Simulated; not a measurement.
# Stack of honeycomb ZnO under Hf2CO2 MXene, shifted by a third of the diagonal in a perpendicular field

What dipole does a perpendicular field induce in the stack of honeycomb ZnO under Hf2CO2 MXene, shifted by a third of the diagonal, and does the gap follow? A positive field points along +c.

Calculated with an electronic-structure code; plane-wave DFT, PBE-D3(BJ), built-in PAW.

## (1) Set-up

The cell holds 7 atoms: 3 O, 1 Zn, 2 Hf and 1 C. Cell: a = 3.289 Å, b = 3.290 Å, c = 46.753 Å, α = 90.0°, β = 90.0°, γ = 120.0°. Regions: layer 1: honeycomb ZnO, 2 atoms (1 O and 1 Zn); layer 2: Hf2CO2 MXene, 5 atoms (2 O, 2 Hf and 1 C). Vacuum lies along c.

Structure file:

```cif
data_structure
_symmetry_space_group_name_H-M 'P 1'
_symmetry_Int_Tables_number 1
_cell_length_a 3.2895
_cell_length_b 3.2895
_cell_length_c 46.7529
_cell_angle_alpha 90.000
_cell_angle_beta 90.000
_cell_angle_gamma 120.000
_cell_volume 438.13
loop_
_atom_site_label
_atom_site_type_symbol
_atom_site_fract_x
_atom_site_fract_y
_atom_site_fract_z
_atom_site_occupancy
O1 O 0.66667 0.33333 0.41602 1
Zn2 Zn 0.33333 0.66667 0.41602 1
O3 O 0.66667 0.33333 0.47804 1
Hf4 Hf 0.00000 0.00000 0.50326 1
C5 C 0.33333 0.66667 0.53101 1
Hf6 Hf 0.66667 0.33333 0.55877 1
O7 O 0.00000 0.00000 0.58398 1
```

## (2) Relaxing the slab

The starting cell is a guess, so the in-plane lattice and the atoms are relaxed first, with the slab cut off from its images along the normal.

input.yaml

```yaml
crystal:
  lattice:
    - [3.2895, 0.0, 0.0]
    - [-1.64475, 2.8487905657, 0.0]
    - [0.0, 0.0, 46.7529467971]
  atoms:
    - { symbol: O, position: [0.6666666667, 0.3333333333, 0.4160165579] }
    - { symbol: Zn, position: [0.3333333333, 0.6666666667, 0.4160165579] }
    - { symbol: O, position: [0.6666666667, 0.3333333333, 0.4780447337] }
    - { symbol: Hf, position: [0.0, 0.0, 0.5032564413] }
    - { symbol: C, position: [0.3333333333, 0.6666666667, 0.5310140879] }
    - { symbol: Hf, position: [0.6666666667, 0.3333333333, 0.5587717345] }
    - { symbol: O, position: [0.0, 0.0, 0.5839834421] }
  periodic: [true, true, false]
kpoints:
  mp_grid: { grid: [12, 12, 1] }
hamiltonian:
  xc: pbe
  dispersion: d3bj
scf:
  occupations: { method: fermi_dirac, width: 0.05 }
  convergence: { dr2_threshold: 1.0e-09 }
relax:
  f_tol: 0.004
  max_steps: 90
  cell: {}
output:
  write_potential: true
  write_density: true
  volumetric_format: npy
```

On the command line:

```bash
> dft run input.yaml --threads 2 --pin off --max-ram 3072MiB --backend cpu --events-out ev --progress --plain --runs-dir out
```

Numbers of over 12 decimals in the logs are rounded to 6 here.

The log of the run:

```text
Warning: relax.cell: scf.convergence.dr2_threshold = 1e-9 eV is looser than the 2.19623201625e-10 eV advised for a relaxation that steers and ends on the stress (1e-10 eV for each atom of the cell: 7, times the square of relax.cell.stress_2d_tol = 0.05 N/m over 17.9 Å (the atoms' height at the walk's start and 5 Å past either face), 2.801e-2 GPa, over a crystal's default 0.05). What an SCF threshold leaves in a stress goes as its square root, and in the free energy as the threshold itself, and one threshold admits the most on a small cell: [figures from the program's tests cut] Set scf.convergence.dr2_threshold to 2.19623201625e-10 eV or tighter. [rest of the remark cut]
Engine: dft, x86_64-unknown-linux-gnu
Pseudopotentials: kind: paw
Pseudopotential: O, paw, valence charge 6, recommended cutoff 420 eV (normal), O.paw
Pseudopotential: Zn, paw, valence charge 12, recommended cutoff 420 eV (normal), Zn.paw
Pseudopotential: Hf, paw, valence charge 26, recommended cutoff 420 eV (normal), Hf.paw
Pseudopotential: C, paw, valence charge 4, recommended cutoff 420 eV (normal), C.paw
Functional definition: PBE
  parameter kappa = 0.804
  parameter beta = 0.066725
  exchange = pbe_x(kappa = kappa, mu = beta*pi^2/3)
  correlation = pbe_c(beta = beta)
Crystal: 7 atoms, lattice volume = 438.126 Å³
Basis set: ecut = 420 eV, 8725 PW (Γ), exchange–correlation on 48×48×640 points (8 copies of the dense FFT grid, shifted against one another)
Bands: 52, of which v1, the nominal top of the filled ones, is band 43 counted from 1 (42 counted from 0)
Symmetry: 6 space group operations
Space group: P3m1 (ITA 156), of the structure as read, at distance tolerance 7.6e-5 Å
k-points: 19 of 144 (time reversal used)
Non-local potential: O, projectors of the file, l = 0: 2, l = 1: 2, l = 2: 1
Non-local potential: Zn, projectors of the file, l = 0: 2, l = 1: 2, l = 2: 3, l = 3: 1
Non-local potential: Hf, projectors of the file, l = 0: 3, l = 1: 2, l = 2: 2, l = 3: 3
Non-local potential: C, projectors of the file, l = 0: 2, l = 1: 2, l = 2: 1
PAW form: soft (Blöchl's): semilocal exchange-correlation on the pseudo side does not see the compensation charge
PAW one-centre angular grid: O, 110 points (default); XC on 64 Gauss nodes
PAW one-centre angular grid: Zn, 590 points (default); XC on 64 Gauss nodes
PAW one-centre angular grid: Hf, 590 points (default); XC on 64 Gauss nodes
PAW one-centre angular grid: C, 110 points (default); XC on 64 Gauss nodes
Initial density: superposition of atomic densities (neutral atoms: chi_scale 0, normalization atom), corrected by the library's trained network
Initial wavefunctions: pseudopotential atomic-orbital guess
Functional: x = pbe(κ = 0.804, μ = 0.219515), c = pbe(β = 0.066725)
SCF iter   1: F=—  HF=-36721.682364 eV  |F-HF|=—  |Δ(HF+E_count)|=         —  Δρ=3.36e-3  dr2=5.70e-1  ethr=1.77e-3  ⟨swp⟩=12.5  Hψ=6014  notcnv=0  defer=17
preconditioner: auto → Resta (q_TF=auto, 2.080 Å⁻¹)  ε∞=2.0  [insulator: Δε(μ)=0.836 eV  Ē_g=15.873 eV  σ=0.050 eV  W_gap=1.00  n_scr=30 (ndim 8)  ℏωp=16.1 eV  f_vac=0.768  D(μ)=0.00/eV (n_scr^D=0)  ε∞_Penn≈2.0  vacuum switching on, ρ_ref=1.8e-2 e/Å³]
SCF iter   2: F=—  HF=-36722.121855 eV  |F-HF|=—  |Δ(HF+E_count)|=   4.39e-1  Δρ=2.03e-2  dr2=2.39e1  ethr=6.63e-4  ⟨swp⟩=5.5  Hψ=2072  notcnv=0  defer=44  recentre
preconditioner: auto → LDOS  [metal: Δε(μ)=0.034 eV  Ē_g=15.763 eV  σ=0.050 eV  W_gap=0.17  n_scr=30 (ndim 8)  ℏωp=16.1 eV  f_vac=0.768  D(μ)=4.18/eV (n_scr^D=18)  β→1.0]
SCF iter   3: F=—  HF=-36721.665871 eV  |F-HF|=—  |Δ(HF+E_count)|=   4.56e-1  Δρ=2.44e-3  dr2=3.96e-1  ethr=6.63e-4  ⟨swp⟩=4.7  Hψ=1805  notcnv=0  defer=45
SCF iter   4: F=—  HF=-36721.641275 eV  |F-HF|=—  |Δ(HF+E_count)|=   2.46e-2  Δρ=2.46e-3  dr2=2.60e-1  ethr=4.60e-4  ⟨swp⟩=2.4  Hψ=1448  notcnv=0  defer=56
SCF iter   5: F=—  HF=-36721.617388 eV  |F-HF|=—  |Δ(HF+E_count)|=   2.39e-2  Δρ=8.04e-4  dr2=2.66e-2  ethr=3.02e-4  ⟨swp⟩=3.7  Hψ=1370  notcnv=0  defer=58
SCF iter   6: F=—  HF=-36721.616306 eV  |F-HF|=—  |Δ(HF+E_count)|=   1.08e-3  Δρ=4.08e-4  dr2=2.15e-3  ethr=3.09e-5  ⟨swp⟩=2.5  Hψ=1555  notcnv=0  defer=55
SCF iter   7: F=—  HF=-36721.616592 eV  |F-HF|=—  |Δ(HF+E_count)|=   2.85e-4  Δρ=5.12e-4  dr2=8.88e-3  ethr=2.50e-6  ⟨swp⟩=3.2  Hψ=1821  notcnv=0  defer=55
SCF iter   8: F=—  HF=-36721.616234 eV  |F-HF|=—  |Δ(HF+E_count)|=   3.57e-4  Δρ=1.41e-4  dr2=6.24e-5  ethr=2.50e-6  ⟨swp⟩=2.4  Hψ=1340  notcnv=0  defer=55
SCF iter   9: F=—  HF=-36721.616268 eV  |F-HF|=—  |Δ(HF+E_count)|=   3.36e-5  Δρ=1.05e-4  dr2=1.69e-4  ethr=7.25e-8  ⟨swp⟩=3.4  Hψ=2130  notcnv=0  defer=55
SCF iter  10: F=—  HF=-36721.616268 eV  |F-HF|=—  |Δ(HF+E_count)|=   1.14e-7  Δρ=2.68e-5  dr2=1.78e-6  ethr=7.25e-8  ⟨swp⟩=2.7  Hψ=1490  notcnv=0  defer=55
SCF iter  11: F=—  HF=-36721.616159 eV  |F-HF|=—  |Δ(HF+E_count)|=   1.09e-4  Δρ=3.10e-5  dr2=3.98e-5  ethr=2.07e-9  ⟨swp⟩=3.3  Hψ=2269  notcnv=0  defer=55
SCF iter  12: F=—  HF=-36721.616159 eV  |F-HF|=—  |Δ(HF+E_count)|=   7.41e-7  Δρ=1.19e-5  dr2=5.16e-6  ethr=2.07e-9  ⟨swp⟩=2.9  Hψ=1512  notcnv=0  defer=55
SCF iter  13: F=—  HF=-36721.616159 eV  |F-HF|=—  |Δ(HF+E_count)|=   2.77e-8  Δρ=2.46e-6  dr2=1.99e-7  ethr=2.07e-9  ⟨swp⟩=1.6  Hψ=1083  notcnv=0  defer=55
SCF iter  14: F=—  HF=-36721.616159 eV  |F-HF|=—  |Δ(HF+E_count)|=   1.24e-7  Δρ=1.03e-6  dr2=5.55e-9  ethr=2.32e-10  ⟨swp⟩=2.7  Hψ=1431  notcnv=0  defer=55
SCF iter  15: F=-36721.616159 eV  HF=-36721.616159 eV  |F-HF|=9.90e-10  |Δ(HF+E_count)|=   4.28e-8  Δρ=3.47e-7  dr2=3.70e-10  ethr=1.16e-12  ⟨swp⟩=11.5  Hψ=10796  notcnv=0
SCF 1 converged in 15 iterations: F = -36721.616159 eV  dr2 = 3.70e-10
  greatest PAW one-centre occupation: 0.999 electrons in one spin orbital (limit 2), on the Hf atom at site 5 (counted from 0), in its partial waves of l = 0
relax step   1: F+E_penalty+E_count = -36721.61615872 eV  Δ(F+E_penalty+E_count) = +0.000e0 eV  max|allowed force component| = 4.442e0 eV/Å  Δτ_max = 0.0000 Å  P = -9.869 N/m  Ω = 438.126 Å³  fix = [c, alpha, beta]  reactions: c -0.000 N/m  (15 SCF iters, accepted)
Crystal: 7 atoms, lattice volume = 433.112 Å³
Basis set: ecut = 420 eV, 8617 PW (Γ), exchange–correlation on 48×48×640 points (8 copies of the dense FFT grid, shifted against one another)
Initial density: handed on by an earlier stage of this run
Initial wavefunctions: those handed on with the density
iter 1 solved again at ethr=1.29e-3 eV; its pass at ethr=3.10e-3 eV (dr2=1.11e0 eV) is discarded
[...]
relax step   5: F+E_penalty+E_count = -36722.54636931 eV  Δ(F+E_penalty+E_count) = -5.733e-3 eV  max|allowed force component| = 3.249e-2 eV/Å  Δτ_max = 0.0515 Å  P = -0.444 N/m  Ω = 431.407 Å³  energy of the carried Pulay correction = +4.758e-3 eV  fix = [c, alpha, beta]  reactions: c -0.000 N/m  (11 SCF iters, accepted)
[...]
relax step   6: F+E_penalty+E_count = -36722.54707148 eV  Δ(F+E_penalty+E_count) = -7.022e-4 eV  max|allowed force component| = 2.702e-2 eV/Å  Δτ_max = 0.0208 Å  P = -0.025 N/m  Ω = 430.844 Å³  energy of the carried Pulay correction = +5.159e-3 eV  fix = [c, alpha, beta]  reactions: c -0.000 N/m  (10 SCF iters, accepted)
[...]
relax step   7: F+E_penalty+E_count = -36722.54713014 eV  Δ(F+E_penalty+E_count) = -5.865e-5 eV  max|allowed force component| = 1.268e-3 eV/Å  Δτ_max = 0.0064 Å  P = +0.000 N/m  Ω = 430.831 Å³  energy of the carried Pulay correction = +5.169e-3 eV  fix = [c, alpha, beta]  reactions: c +0.000 N/m  (8 SCF iters, accepted)
[...]
relax step   8: F+E_penalty+E_count = -36722.54236105 eV  Δ(F+E_penalty+E_count) = +4.769e-3 eV  max|allowed force component| = 1.478e-3 eV/Å  Δτ_max = 0.0000 Å  P = -0.099 N/m  Ω = 430.831 Å³  fix = [c, alpha, beta]  reactions: c -0.000 N/m  stress off target by 9.95e-2 N/m on what of the cell is left free  SCF on the basis re-selected at this cell (its energy is not comparable with the rows above)  (7 SCF iters)
[...]
relax step   9: F+E_penalty+E_count = -36722.54249413 eV  Δ(F+E_penalty+E_count) = -1.331e-4 eV  max|allowed force component| = 1.823e-3 eV/Å  Δτ_max = 0.0030 Å  P = +0.002 N/m  Ω = 430.662 Å³  energy of the carried Pulay correction = +1.201e-4 eV  fix = [c, alpha, beta]  reactions: c +0.000 N/m  (8 SCF iters, accepted)
iter 1 solved again at ethr=1.56e-7 eV; its pass at ethr=3.10e-3 eV (dr2=1.34e-4 eV) is discarded
SCF iter   1: F=—  HF=-36722.542421 eV  |F-HF|=—  |Δ(HF+E_count)|=         —  Δρ=2.54e-6  dr2=1.34e-8  ethr=1.56e-7  ⟨swp⟩=6.7  Hψ=11359  notcnv=0
eigensolver tolerance schedule: the retry pair's looser diagonalisation over-reported the residual by 10018.86 of it (diagonalisation noise at 1.02 of the residual, at the tolerance the schedule requests for it); recorded, not acted on — ethr = c·dr2/N_el stays at c = 1.0e-1
preconditioner: auto → Resta (q_TF=auto, 2.086 Å⁻¹)  ε∞=2.0  [insulator: Δε(μ)=0.699 eV  Ē_g=16.069 eV  σ=0.050 eV  W_gap=1.00  n_scr=30 (ndim 8)  ℏωp=16.2 eV  f_vac=0.766  D(μ)=0.00/eV (n_scr^D=0)  ε∞_Penn≈2.0  vacuum switching on, ρ_ref=1.9e-2 e/Å³]
SCF iter   2: F=—  HF=-36722.542384 eV  |F-HF|=—  |Δ(HF+E_count)|=   3.69e-5  Δρ=1.84e-6  dr2=1.79e-8  ethr=1.56e-11  ⟨swp⟩=6.7  Hψ=4672  notcnv=0
SCF iter   3: F=—  HF=-36722.542384 eV  |F-HF|=—  |Δ(HF+E_count)|=   2.07e-9  Δρ=8.79e-7  dr2=2.38e-9  ethr=1.56e-11  ⟨swp⟩=2.9  Hψ=1740  notcnv=0
SCF iter   4: F=—  HF=-36722.542384 eV  |F-HF|=—  |Δ(HF+E_count)|=  3.35e-10  Δρ=5.81e-7  dr2=2.53e-9  ethr=2.76e-12  ⟨swp⟩=3.3  Hψ=1776  notcnv=0
SCF iter   5: F=-36722.542384 eV  HF=-36722.542384 eV  |F-HF|=5.82e-11  |Δ(HF+E_count)|=  5.09e-10  Δρ=2.91e-7  dr2=2.44e-10  ethr=1.16e-12  ⟨swp⟩=17.4  Hψ=9918  notcnv=0
SCF 10 converged in 5 iterations: F = -36722.542384 eV  dr2 = 2.44e-10
relax step  10: F+E_penalty+E_count = -36722.54238366 eV  Δ(F+E_penalty+E_count) = +1.105e-4 eV  max|allowed force component| = 1.810e-3 eV/Å  Δτ_max = 0.0000 Å  P = +0.001 N/m  Ω = 430.662 Å³  fix = [c, alpha, beta]  reactions: c +0.000 N/m  stress off target by 5.64e-4 N/m on what of the cell is left free  SCF on the basis re-selected at this cell (its energy is not comparable with the rows above)  (5 SCF iters)
basis re-selected at this cell: Δ(F+E_penalty+E_count) = +1.105e-4 eV, ΔP = -0.001 N/m vs the last step (what re-selecting the basis moved, of the pressure what is left beyond the Pulay correction that the steps carried, after the strain that the cell walked since its last selection, with what the two solves' SCF thresholds leave and, on support functions, any second-order correction that the steps lacked; it is no m [...]
WARN: The output density's exchange-correlation potential varies sharply where the density is thin. Do not read a vacuum level from v_tot or v_xc, or from such a field of the output density. On a cell that repeats whose density bears no net charge and no dipole along the vacuum's axis use v_es (v_loc + v_h of the components); under efield.dipole_correction with no amplitude use v_es + v_field, which holds any externa [...]
SCF converged after 5 iterations
Free energy (F): -36722.542384 eV
Harris-Foulkes:  -36722.542384 eV  (|F-HF|=5.82e-11)
Internal energy: -36722.542346 eV  (E = F + TS)
E sigma→0 (E₀):  -36722.542365 eV
Entropy (-TS):   -0.000038 eV (-0.005 meV/atom)
Fermi energy:    -4.811640 eV
--- Per-component energies (eV) ---
  E_band       = -1657.313183
  E_kinetic    = 1587.085905
  E_local      = -641889.279500  (includes V_loc(G=0)·N_el)
  E_nonlocal   = -1698.134104
  E_hartree    = 319467.548187
  E_xc         = -1005.759411
  E_vxc        = -925.141926  (∫ρ·V_xc dr)
  E_paw        = -16258.410534  (= ΣΔE_a)
  E_vpaw       = 2333.050480  (= ΣTr[D̂ρ^β])
  E_aug_tail   = 0.007003  (compensation charges beyond the density's cutoff)
  E_ewald      = 303075.666363
  E_disp       = -1.266255  (pairwise vdW)
  E_smearing   = -0.000038  (= −TS)
  E_closure    = -0.000000  (closes the sum)
  Σ components = -36722.542384   (vs F -36722.542384, Δ=0.00e0)
--- Forces (eV/Å), atoms counted from 1 ---
  atom   1  O      0.00000000    -0.00000000     0.00006279
  atom   2  Zn     0.00000000     0.00000000    -0.00016233
  atom   3  O      0.00000000    -0.00000000    -0.00038272
  atom   4  Hf     0.00000000    -0.00000000     0.00167035
  atom   5  C      0.00000000    -0.00000000    -0.00180830
  atom   6  Hf     0.00000000     0.00000000     0.00072587
  atom   7  O      0.00000000     0.00000000    -0.00009466
  max |Σ_I F_I| component: 1.10e-5 eV/Å
--- 2D stress c σ (N/m, compression-positive) ---
        0.000564      -0.000000       0.000000
       -0.000000       0.000564      -0.000000
        0.000000      -0.000000       0.000000
  P = ½ c Tr σ = 0.0006 N/m
--- Band table (eV; the first three rows and the last of 19) ---
  k-point 0: bands = [... 39 lower, -5.4244, -5.4244, -5.1455, -5.1455, -3.4388, -3.1624, -3.1624, -2.7979, ... 5 higher]
  k-point 1: bands = [... 39 lower, -6.0176, -5.6800, -5.5417, -5.2676, -3.2380, -3.0573, -2.8435, -2.6399, ... 5 higher]
  k-point 2: bands = [... 39 lower, -6.4379, -6.3139, -6.1327, -5.6005, -3.6142, -2.3934, -2.2662, -2.1640, ... 5 higher]
  k-point 18: bands = [... 39 lower, -7.9091, -7.8681, -7.8656, -5.9056, -2.8252, -1.8510, -1.8181, -0.9040, ... 5 higher]
  the weakly bound empty levels are not read free of the cell's end (no_gap_told)
--- Relaxed structure (8 steps of the walk, 8 accepted, 2 SCFs on fresh bases) ---
  F+E_penalty+E_count = -36722.54238366 eV   max|allowed force component| = 1.810e-3 eV/Å   (the final SCF, on the basis selected at the relaxed cell)
  cell:  # Å, volume = 430.6623 Å³
    - [3.261359, 0, 0]
    - [-1.630679, 2.824420, 0]
    - [0, 0, 46.7529467971]
  atoms:
    - { symbol: O, position: [0.666667, 0.333333, 0.412325] }
    - { symbol: Zn, position: [0.333333, 0.666667, 0.412668] }
    - { symbol: O, position: [0.666667, 0.333333, 0.482978] }
    - { symbol: Hf, position: [-1.9193644689281865e-17, -3.700743415363337e-17, 0.502994] }
    - { symbol: C, position: [0.333333, 0.666667, 0.532409] }
    - { symbol: Hf, position: [0.666667, 0.333333, 0.561830] }
    - { symbol: O, position: [-2.3984469983986647e-17, -3.700743415363333e-17, 0.581899] }
```

It took 8.6 min on 2 threads of Intel Xeon at 2.50GHz (Skylake/Cascade Lake), shared host; peak memory 0.91 GiB; 17 min of CPU time.

Step by step:

| step | energy less that of the first step (eV) | largest force component (eV/Å) | volume (Å³) |
| --- | --- | --- | --- |
| 1 | 0.0000 | 4.4422 | 438.13 |
| 2 | -0.6449 | 3.1315 | 433.11 |
| 3 | -0.9035 | 0.2918 | 437.16 |
| 4 | -0.9245 | 0.1154 | 433.82 |
| 5 | -0.9302 | 0.0325 | 431.41 |
| 6 | -0.9309 | 0.0270 | 430.84 |
| 7 | -0.9310 | 0.0013 | 430.83 |
| 8* | -0.9262 | 0.0015 | 430.83 |
| 9 | -0.9263 | 0.0018 | 430.66 |
| 10* | -0.9262 | 0.0018 | 430.66 |

Relaxation steps marked * repeat the geometry before them on a plane-wave basis chosen anew for their cell, so energy and pressure can jump there.

Forces are held to the 6 operations that the run works with; a distortion that breaks them can't arise in this run.

| cell as run | before | after | change |
| --- | --- | --- | --- |
| a (Å) | 3.289 | 3.261 | -0.9 % |
| b (Å) | 3.290 | 3.261 | -0.9 % |

The atoms that moved most (Å, along periodic axes as changes of fractional coordinates times the final cell, across vacuum about the mean position):

| atom | dx | dy | dz | length |
| --- | --- | --- | --- | --- |
| O3 | 0.000 | 0.000 | 0.231 | 0.231 |
| O1 | 0.000 | 0.000 | -0.173 | 0.173 |
| Zn2 | 0.000 | 0.000 | -0.157 | 0.157 |
| Hf6 | 0.000 | 0.000 | 0.143 | 0.143 |
| O7 | 0.000 | 0.000 | -0.097 | 0.097 |
| C5 | 0.000 | 0.000 | 0.065 | 0.065 |
| Hf4 | 0.000 | 0.000 | -0.012 | 0.012 |

The lattice constant a goes from 3.289 to 3.261 Å.

[end of part 1 of 2]

[Logs are printed without paths, hosts, clocks, repeated set-up lines and the standing remarks that a program may print on its own settings, such as how far it seeks lower states.]

[Hosts, paths, dates, database ids (printed as entryN), source tags and the programs' standing remarks are cut or masked in the printed files.]

[Maps of the electrostatic potential energy from the program leave out the sawtooth potential of an applied field or a dipole correction, so their vacuum need not be flat; planar profiles and work functions include it.]
